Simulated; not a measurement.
# Simulated STM of Ir(511), part 2 of 4

What would an STM show on Ir(511) at several biases?

Plane-wave DFT, PBE, built-in PAW (the session's first sound run).

So far, work function, upper face (eV): step 2 (relaxation) 5.35.

## (3) Band densities for the images

This step: plane-wave DFT, PBE, built-in PAW; Tersoff-Hamann images.

In the Tersoff-Hamann model the current follows the density of the states between the Fermi level and the bias, at the tip's place. That density is a faint tail, so the mesh is dense, empty bands are added and converged tightly, and narrow windows give the spectrum.

input.yaml

```yaml
crystal:
  lattice:
    - [2.71529004, 0.0, 0.0]
    - [-1.35764502, 7.05453046, 0.0]
    - [0.0, 0.0, 24.3900834456]
  atoms:
    - { symbol: Ir, position: [0.555555555, 0.11111111, 0.3485022927] }
    - { symbol: Ir, position: [0.74074074, 0.48148148, 0.3788018342] }
    - { symbol: Ir, position: [0.925925925, 0.85185185, 0.4091013756] }
    - { symbol: Ir, position: [0.1131995307, 0.2257002259, 0.4371363092] }
    - { symbol: Ir, position: [0.2981487228, 0.5965871655, 0.4676236209] }
    - { symbol: Ir, position: [0.482595301, 0.9648567964, 0.50008872] }
    - { symbol: Ir, position: [0.6644527537, 0.3275613683, 0.5297544357] }
    - { symbol: Ir, position: [0.8498859951, 0.6993799874, 0.5592240125] }
    - { symbol: Ir, position: [0.0392214176, 0.0776020859, 0.5943677314] }
    - { symbol: Ir, position: [0.2233356061, 0.4456537128, 0.6178578876] }
    - { symbol: Ir, position: [0.4070051192, 0.8135395597, 0.6463295709] }
kpoints:
  mp_grid: { grid: [22, 10, 1] }
hamiltonian:
  xc: pbe
scf:
  occupations: { method: fermi_dirac, width: 0.05 }
  convergence: { dr2_threshold: 1.0e-09 }
  n_extra_bands: 23
efield:
  axis: 3
  dipole_correction: true
  ramp_position: 0.97
  ramp_width: 0.06
output:
  band_densities:
    - { e_range: [-0.1, 0] }
    - { e_range: [-0.5, 0] }
    - { e_range: [-1.0, 0] }
    - { e_range: [0, 0.1] }
    - { e_range: [0, 0.5] }
    - { e_range: [0, 1.0] }
    - { e_range: [-2.0, -1.8] }
    - { e_range: [-1.8, -1.6] }
    - { e_range: [-1.6, -1.4] }
    - { e_range: [-1.4, -1.2] }
    - { e_range: [-1.2, -1.0] }
    - { e_range: [-1.0, -0.8] }
    - { e_range: [-0.8, -0.6] }
    - { e_range: [-0.6, -0.4] }
    - { e_range: [-0.4, -0.2] }
    - { e_range: [-0.2, 0.0] }
    - { e_range: [0.0, 0.2] }
    - { e_range: [0.2, 0.4] }
    - { e_range: [0.4, 0.6] }
    - { e_range: [0.6, 0.8] }
    - { e_range: [0.8, 1.0] }
    - { e_range: [1.0, 1.2] }
    - { e_range: [1.2, 1.4] }
    - { e_range: [1.4, 1.6] }
    - { e_range: [1.6, 1.8] }
    - { e_range: [1.8, 2.0] }
  band_residual_tolerance: 0.0001
  dos: { projected: true, e_range: [-5, 4] }
  write_potential: true
  write_density: true
  volumetric_format: npy
```

Command:

```console
$ dft run input.yaml --threads 4 --pin off --max-ram 12288MiB --backend cpu --events-out ev --progress --plain --runs-dir out
```

Numbers of over 12 decimals in the logs are rounded to 6 here.

Output:

```text
[...]
Crystal: 11 atoms, lattice volume = 467.194 Å³
Basis set: ecut = 420 eV, 9163 PW (Γ)
Bands: 117, of which v1, the nominal top of the filled ones, is band 94 counted from 1 (93 counted from 0)
Symmetry: 1 space group operations
[...]
k-points: 112 of 220 (time reversal used)
[...]
SCF iter   1: F=—  HF=-131281.397039 eV  |F-HF|=—  |Δ(HF+E_count)|=         —  Δρ=8.03e-3  dr2=1.93e0  ethr=1.77e-3  p=-0.010 e·Å  D=-3.98e-3 V/Å  ΔV_dip=0.10 eV  dr2_dipole=1.09e-1  V_vac-E_F(+/−)=5.01/4.92 eV  ⟨swp⟩=7.8  Hψ=55104  notcnv=0  defer=557
[...]
SCF iter  12: F=-131281.342368 eV  HF=-131281.342368 eV  |F-HF|=1.46e-10  |Δ(HF+E_count)|=   1.69e-9  Δρ=1.44e-7  dr2=1.71e-10  ethr=1.00e-12  p=-0.007 e·Å  D=-2.74e-3 V/Å  ΔV_dip=0.07 eV  dr2_dipole=5.02e-12  V_vac-E_F(+/−)=5.34/5.28 eV  ⟨swp⟩=3.9  Hψ=26676  notcnv=0
SCF 1 converged in 12 iterations: F = -131281.342368 eV  dr2 = 1.71e-10
[...]
NSCF: frozen V_eff on 32 k-points
efield: sawtooth ramp at fractional position 0.9700 (kept from the solve that this one continues, or follows in the run), width 0.0600; the density the first Hamiltonian is built on has a dipole p = -0.007 e·Å; the dipole correction subtracts the counter field D = -2.74e-3 V/Å, which shifts the + side's vacuum level by +0.07 eV against the − side's; the planar-averaged density in the ramp window peaks in size at 2.6e-6 e/Å³
[...]
SCF converged after 12 iterations
Free energy (F): -131281.342368 eV
[...]
Internal energy: -131281.221724 eV  (E = F + TS)
E sigma→0 (E₀):  -131281.282046 eV
Entropy (-TS):   -0.120644 eV (-10.968 meV/atom)
Fermi energy:    5.011560 eV
Dipole field:    D = -0.002741 V/Å  (p = -0.007078 e·Å, saw-weighted, corrected)
Work function:   Φ+ = 5.3423 eV   Φ− = 5.2754 eV
[...]
--- Band table (eV; the first three rows and the last of 112) ---
  k-point 0: bands = [... 90 lower, 4.2764, 4.4024, 4.5565, 4.6666, 4.8903, 4.9960, 5.3851, 5.4161, ... 19 higher]
  k-point 1: bands = [... 90 lower, 4.2685, 4.5466, 4.5884, 4.6896, 4.8223, 5.0667, 5.3706, 5.4069, ... 19 higher]
  k-point 2: bands = [... 90 lower, 4.4836, 4.5233, 4.7088, 4.7820, 4.8219, 5.1595, 5.2451, 5.2757, ... 19 higher]
  k-point 111: bands = [... 90 lower, 5.3766, 5.5528, 5.5896, 5.7676, 5.9596, 6.1257, 6.2819, 6.4504, ... 19 higher]
--- Band densities, each state counted as filled ---
  window                                       electrons  max residual (eV)  cut levels
  e_range: [-0.1, 0]                            1.536364             2.4e-6           0
  e_range: [-0.5, 0]                            6.900000             2.6e-6           0
  e_range: [-1, 0]                             14.263636             2.6e-6           0
  e_range: [0, 0.1]                             1.400000             2.1e-5           0
  e_range: [0, 0.5]                             7.054545             4.5e-5           0
  e_range: [0, 1]                              14.663636             4.8e-5           0
  e_range: [-2, -1.8]                           2.154545             1.4e-6           0
  e_range: [-1.8, -1.6]                         2.827273             1.4e-6           0
  e_range: [-1.6, -1.4]                         2.727273             1.7e-6           0
  e_range: [-1.4, -1.2]                         3.118182             1.8e-6           0
  e_range: [-1.2, -1]                           2.827273             1.8e-6           0
  e_range: [-1, -0.8]                           3.118182             2.0e-6           0
  e_range: [-0.8, -0.6]                         2.590909             2.1e-6           0
  e_range: [-0.6, -0.4]                         2.881818             2.4e-6           0
  e_range: [-0.4, -0.2]                         2.681818             2.6e-6           0
  e_range: [-0.2, 0]                            2.990909             2.4e-6           0
  e_range: [0, 0.2]                             3.072727             3.8e-5           0
  e_range: [0.2, 0.4]                           2.627273             4.5e-5           0
  e_range: [0.4, 0.6]                           2.663636             3.7e-5           0
  e_range: [0.6, 0.8]                           3.163636             4.8e-5           0
  e_range: [0.8, 1]                             3.136364             3.7e-5           0
  e_range: [1, 1.2]                             2.709091             3.6e-5           0
  e_range: [1.2, 1.4]                           1.400000             3.4e-5           0
  e_range: [1.4, 1.6]                           1.345455             2.3e-5           0
  e_range: [1.6, 1.8]                           0.618182             2.8e-5           0
  e_range: [1.8, 2]                             0.581818             2.6e-5           0
```

The job ended after 7 min (4 threads of Arm Neoverse V1, shared host; peak memory 5.7 GiB; 28 min of CPU time).

In the SCF lines HF is the Harris–Foulkes energy and dr2 the Hartree energy of the density residual, in eV; the loop may stop once dr2 is under the threshold and the program's other checks hold. Hψ counts applications of the Hamiltonian.

This step gave:

```yaml
energy_at_zero_smearing: -131281.2820 eV
work_function_upper_face: 5.342 eV
work_function_lower_face: 5.275 eV
dipole_along_the_normal: -0.007078 e·Å
decay_constant_at_minus_0p1_v: 1.257 Å⁻¹
decay_constant_at_minus_0p5_v: 1.289 Å⁻¹
decay_constant_at_minus_1_v: 1.305 Å⁻¹
decay_constant_at_plus_0p1_v: 1.268 Å⁻¹
decay_constant_at_plus_0p5_v: 1.224 Å⁻¹
decay_constant_at_plus_1_v: 1.196 Å⁻¹
step_between_the_vacuum_levels: 0.06686 eV
```

Tip height over the top atom over a1 and a2. Constant current at the density 1.397e-04 e/Å^3, sample bias +0.5 V.

Ten even steps from '_' (2.18 Å) to '@' (3.36 Å):
```
######%%%%%%%%%%%%%%%%%%%%%%%%%%%%%%####
%%%%%%%%%%@@@@@@@@@@@@@@@@@@%%%%%%%%%%%%
@@@@@@@@@@@@@@@@@@@@@@@@@@@@@@@@@@@@@@@@
@@@@@@@@@@@@@@@@@@@@@@@@@@@@@@@@@@@@@@@@
@@@@@@@@@@@@@@@@@@@@@@@@@@@@@@@@@@@@@@@@
@@@@@@@@@@@@@@@@@@@@@@@@@@@@@@@@@@@@@@@@
@@@@@@@@@@@@@@@@@@@@@@@@@@@@@@@@%%%%%%%%
%%%%%%%%%%%%%%%%%%%%%%%%%%%%%%%%%%%%%%%%
########%%%%%%%%%%%%####################
****##################******************
++********************++++++++++++++++++
++++++++++++++++++++++==================
============================------======
----============------------------------
------------------------::::::::::------
::::----------::::::::::::::::::::::::::
::::::::::::::::::..................::::
......................________..........
________________________________________
________________________________________
________________________________________
......::::::::::::::::::::::::::::::::::
--------============================----
++++++++++++++****************++++++++++
******##############################****
```
Columns: a1 from 0 to 0.95; rows upwards: a2 from 0 to 0.96.

Tip height over the top atom over a1 and a2. Constant current at the density 1.048e-06 e/Å^3, sample bias +0.5 V.

Ten even steps from '_' (4.50 Å) to '@' (5.25 Å):
```
%%%%%%%%%%%%%%%%%%%%%%%%%%%%%%%%%%%%%%%%
%%@@@@@@@@@@@@@@@@@@@@@@@@@@@@@@@@@@%%%%
@@@@@@@@@@@@@@@@@@@@@@@@@@@@@@@@@@@@@@@@
@@@@@@@@@@@@@@@@@@@@@@@@@@@@@@@@@@@@@@@@
@@@@@@@@@@@@@@@@@@@@@@@@@@@@@@@@@@@@@@@@
@@@@@@@@@@@@@@@@@@@@@@@@@@@@@@@@@@@@@@@@
@@@@@@@@@@@@@@@@@@@@@@@@@@@@@@@@@@@@@@@@
%%@@@@@@@@@@@@@@@@@@@@@@@@%%%%%%%%%%%%%%
%%%%%%%%%%%%%%%%%%%%%%%%%%%%%%%%%%%%%%%%
########################################
****************************************
++++++++++++++++++++++++++++++++++++++++
========================================
----------------------------------------
::::::::::::::::::::::::::::::::::::::::
........................................
________________________________________
________________________________________
________________________________________
________________________________________
..........::::::::::::::::::::::::::::..
----------------------------------------
====================++++++==============
****************************************
########################################
```
Columns: a1 from 0 to 0.95; rows upwards: a2 from 0 to 0.96.

Tip height over the top atom over a1 and a2. Constant current at the density 1.804e-07 e/Å^3, sample bias -0.1 V.

Ten even steps from '0' (4.65 Å) to '9' (5.22 Å):
```
88888888888888888888
88888899999999988888
99999999999999999999
99999999999999999999
99999999999999999999
99999999999999999999
99999999999999999999
88888888888888888888
77777777777777777777
66666666666666666666
55555555555555555555
44444444444444444444
33333333333333333333
22222222222222222222
11111111111111111111
00000000000000000000
00000000000000000000
00000000000000000000
00000000000000000000
00000000000000000000
11111111111111111111
33333333333333333333
44444444444444444444
55555555556665555555
77777777777777777777
```
Columns: a1 from 0 to 0.95; rows upwards: a2 from 0 to 0.96.

Tip height over the top atom over a1 and a2. Constant current at the density 1.377e-06 e/Å^3, sample bias -1 V.

Values in Å, 12 rows by 16 columns, each cell a mean:
```
5.13 5.13 5.13 5.13 5.14 5.14 5.14 5.14 5.14 5.14 5.14 5.14 5.13 5.13 5.13 5.13
5.21 5.21 5.21 5.21 5.21 5.21 5.21 5.21 5.21 5.21 5.21 5.21 5.21 5.21 5.21 5.21
5.22 5.22 5.22 5.22 5.22 5.22 5.22 5.22 5.22 5.22 5.22 5.22 5.22 5.22 5.22 5.22
5.17 5.17 5.17 5.17 5.18 5.18 5.18 5.17 5.17 5.17 5.17 5.17 5.17 5.17 5.17 5.17
5.07 5.07 5.07 5.07 5.07 5.07 5.07 5.07 5.07 5.07 5.07 5.07 5.07 5.06 5.07 5.07
4.93 4.93 4.93 4.93 4.93 4.93 4.93 4.93 4.93 4.92 4.92 4.92 4.92 4.92 4.92 4.92
4.77 4.77 4.77 4.77 4.77 4.77 4.77 4.77 4.76 4.76 4.76 4.76 4.76 4.76 4.76 4.76
4.63 4.63 4.63 4.63 4.63 4.63 4.63 4.62 4.62 4.62 4.62 4.62 4.62 4.62 4.62 4.62
4.56 4.56 4.56 4.56 4.56 4.56 4.56 4.56 4.55 4.55 4.55 4.55 4.55 4.56 4.56 4.56
4.63 4.63 4.63 4.63 4.63 4.63 4.63 4.63 4.63 4.63 4.63 4.63 4.63 4.63 4.63 4.63
4.81 4.81 4.81 4.81 4.81 4.81 4.81 4.81 4.81 4.81 4.81 4.81 4.81 4.81 4.81 4.81
4.99 4.99 5.00 5.00 5.00 5.00 5.00 5.00 5.00 5.00 5.00 5.00 5.00 5.00 5.00 4.99
```
Columns: a1 from 0 to 0.95; rows upwards: a2 from 0 to 0.96.

Density over a1 and a2. Constant height 5 Å over the top atom, sample bias -0.5 V.

Ten even steps from '_' (0.24 × 1e-6 e/Å³) to '@' (1.35 × 1e-6 e/Å³):
```
****************************************
########################################
%%%%%%%%%%%%%%@@@@@@@@@@%%%%%%%%%%%%%%%%
@@@@@@@@@@@@@@@@@@@@@@@@@@@@@@@@@@@@@@@@
@@@@@@@@@@@@@@@@@@@@@@@@@@@@@@@@@@@@@@@@
@@@@@@@@@@@@@@@@@@@@@@@@@@@@@@@@@@@@@@@@
%%%%%%%%%%%%%%@@@@%%%%%%%%%%%%%%%%%%%%%%
########################################
****************************************
++++++++++++++++++++++++++++++======++++
----------------------------------------
::::::::::::::::::::::::::::::::::::::::
........................................
........................................
________________________________________
________________________________________
________________________________________
________________________________________
________________________________________
________________________________________
________________________________________
........................................
::::::::::::::::::::::::::::::::::::::::
----------------------------------------
++++++++++++++++++++++++++++++++++++++++
```
Columns: a1 from 0 to 0.95; rows upwards: a2 from 0 to 0.96.

Local density of states 4 A over the top atom against energy, zero at the Fermi level; values in e/(Å³ eV):

```tsv
energy (eV)	mean over the cell	over Ir (atom 11)
-1.90	1.9e-6	3.4e-6
-1.70	2.2e-6	2.9e-6
-1.50	3.7e-6	5.4e-6
-1.30	7.1e-6	1.2e-5
-1.10	7.4e-6	1.3e-5
-0.90	1.7e-5	3.4e-5
-0.70	1.9e-5	3.9e-5
-0.50	1.9e-5	4.1e-5
-0.30	1.8e-5	4.1e-5
-0.10	2.1e-5	4.5e-5
-0.05	2.3e-5	4.6e-5
0.05	1.5e-5	3.1e-5
0.10	2.4e-5	4.9e-5
0.30	2.8e-5	6.2e-5
0.50	1.9e-5	4.1e-5
0.70	2.1e-5	4.8e-5
0.90	3.0e-5	6.2e-5
1.10	3.3e-5	6.7e-5
1.30	2.2e-5	4.1e-5
1.50	3.1e-5	6.0e-5
1.70	3.2e-5	5.7e-5
1.90	3.6e-5	7.5e-5
```

States from -1 to 0 eV. Planar mean of the window's density against height over the top atom:

```tsv
height over the top atom (Å)	planar mean of the window's density (e/Å³)
1.50	0.0104
1.75	0.00579
2.00	0.00314
2.25	0.00168
2.50	9.0e-4
2.75	4.8e-4
3.00	2.5e-4
3.25	1.3e-4
3.50	7.0e-5
3.75	3.7e-5
4.00	1.9e-5
4.25	9.9e-6
4.50	5.1e-6
4.75	2.7e-6
5.00	1.4e-6
5.25	7.1e-7
5.50	3.7e-7
5.75	1.9e-7
6.00	9.9e-8
6.25	5.2e-8
6.50	2.7e-8
6.75	1.4e-8
7.00	7.4e-9
```

Projected DOS per atom over height of the atomic layer and energy from the Fermi level. Layers: Ir Ir Ir Ir Ir Ir Ir Ir Ir Ir Ir from below.

Ten even steps from '_' (0.17 states/eV) to '@' (1.97 states/eV), each cell a mean:
```
______________________
______________________
______________________
______________________
______________________
..______________......
----::::--::----------
********######**++****
**++**++++**++++++++++
%%##****==++==++****##
@@##++====--====++**%%
@@##==++==--==++++%%%%
%%%%++==========**%%%%
%%##**::==++++--****%%
####==::======--==####
@@##**==--==--==**##@@
@@##**==========****%%
######**##**##++****++
****##++############**
==--##++++**++==**==++
++++**++++##**++##++**
--======++==++--++====
```
Columns: height of the atomic layer (Å) from 8.5 to 15.8 (not evenly spaced); rows upwards: energy from the Fermi level (eV) from -4.97 to 3.92.

Band density in the cb plane at fractional x = 0.039, with atoms of Ir within 0.2 Å of it.

Ten steps, logarithmic in the rise over the least value, from '0' (0.000 Å⁻³) to '9' (0.057 Å⁻³), each cell a mean:
```
00000012222346775323443224566432222100000000
00000011223468898633443223333234432210000000
00000001123579999732333344422345543210000000
00000000123578997631123577643455543210000000
00000000112456775432224789853565543210000000
00000000123333443345434788753455443210000000
00000001234444323566544688642233332110000000
00000001245666534677643565434443322100000000
00000012346677643677642222357765321100000000
00000011345666532465432211478976432100000000
00000011234666431233334432578887532100000000
00000011233454334432235542479987532100000000
00000011222223467763235542357765431000000000
00000012333213688985334432233444321000000000
00000123344323689986322223454443211000000000
00000123444433589886311246776653210000000000
00000123444432468764211258989874210000000000
00000123344322345432232269999974211000000000
00000122333223443212343247888753221100000000
```
Columns run along c (16.0 Å, from fractional 0.20 to 0.85 of the cell), rows up along b (7.2 Å). Atoms in or near the plane, at fractional coordinates: Ir at (0.44, 0.23), Ir at (0.59, 0.08).

Band density in the cb plane at fractional x = 0.039, with atoms of Ir within 0.2 Å of it.

Ten steps, logarithmic in the rise over the least value, from '0' (0.00 Å⁻³) to '9' (0.20 Å⁻³), each cell a mean:
```
00000122343346776323443224676433332210000000
00000012233468998633443233443344543210000000
00000001123579999742333455532456654321000000
00000000123578998632223578743566654321000000
00000000123456776433225789854566654321000000
00000001123444444455435789853455554310000000
00000001234554434577645788743334443210000000
00000001345667644688644566434444432110000000
00000012356788744688642333357875432100000000
00000012346777643566543322579987532100000000
00000011345676532344335543689987642100000000
00000011234555334542245653589987642100000000
00000012233333467864345543357766532100000000
00000122333324689986334443234554321000000000
00000123444434789987323334555544311000000000
00001134555434689886311246787654210000000000
00001234555433578764211258999874311000000000
00001134555432455532232269999974321000000000
00000123444334554222343247888754321100000000
```
Columns run along c (16.0 Å, from fractional 0.20 to 0.85 of the cell), rows up along b (7.2 Å). Atoms in or near the plane, at fractional coordinates: Ir at (0.44, 0.23), Ir at (0.59, 0.08).

[end of part 2 of 4]

[Logs are printed without paths, hosts, clocks, repeated set-up lines and the standing remarks that a program may print on its own settings, such as how far it seeks lower states.]

[Hosts, paths, dates, database ids (printed as entryN), source tags and the programs' standing remarks are cut or masked in the printed files.]
